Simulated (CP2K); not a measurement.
Consider trimethylphosphine oxide at its PBE geometry (Å).

```xyz
14

C     1.6170    0.0894   -0.3822
P     0.0966   -0.1929    0.5734
C    -0.8695   -1.3513   -0.4420
C    -0.8099    1.3817    0.4761
O     0.3380   -0.6677    1.9659
H     1.4072    0.4444   -1.4005
H     2.2356    0.8305    0.1404
H     2.1782   -0.8527   -0.4368
H    -1.8391   -1.5295    0.0407
H    -1.0340   -0.9706   -1.4593
H    -0.3293   -2.3055   -0.4967
H    -0.9693    1.7043   -0.5620
H    -0.2397    2.1533    1.0102
H    -1.7820    1.2665    0.9730
```

Method: CP2K XAS_TDP, all-electron GAPW, PBEh(45%), aug-cc-pVDZ, TDA, GW2X-corrected core level, ZORA, spin–orbit coupling.

Question: Where do the P L₂,₃-edge lines lie, and how strong are they?

Leading lines: P2 138.39 eV. The leading line of an atom is its first one with 35 % of the strongest within 2.5 eV of its lowest line over the strength cut. Core ionisation energies at this level: P2 139.22/139.22/140.11 eV; the 2p½ level lies 0.88 eV above the 2p3/2 pair.

The first six lines of each atom computed with a strength over 0.0003:

| atom | energy (eV) | states | strength, one atom | above the computed threshold |
| --- | --- | --- | --- | --- |
| P2 (bonded to 3 C and O) | 137.18 | 2 | 0.0031 |  |
|  | 137.25 | 1 | 0.0009 |  |
|  | 137.69 | 1 | 0.0019 |  |
|  | 137.79 | 2 | 0.0012 |  |
|  | 137.90 | 2 | 0.0004 |  |
|  | 137.94 | 4 | 0.0052 |  |

Lines are vertical, at one geometry, with no vibrational structure. GW2X ionisation energies and lines can be off by 1 to 2 eV either way, and a good line position may hide errors that cancel. Rydberg lines, and the discretised continuum above threshold, depend on the basis and the box.

Measured cost: 35 s on 2 threads of Arm Neoverse V1, shared host (CP2K, core-level spectrum, PBEh(45%), all-electron, C3H9OP, 14 atoms, basis aug-cc-pVDZ).

[Banner, clock and machine lines of the logs are left out without a mark of their own.]

[Logs are printed without paths, hosts, clocks, repeated set-up lines and the standing remarks that a program may print on its own settings, such as how far it seeks lower states.]

[Hosts, paths, dates, database ids (printed as entryN), source tags and the programs' standing remarks are cut or masked in the printed files.]
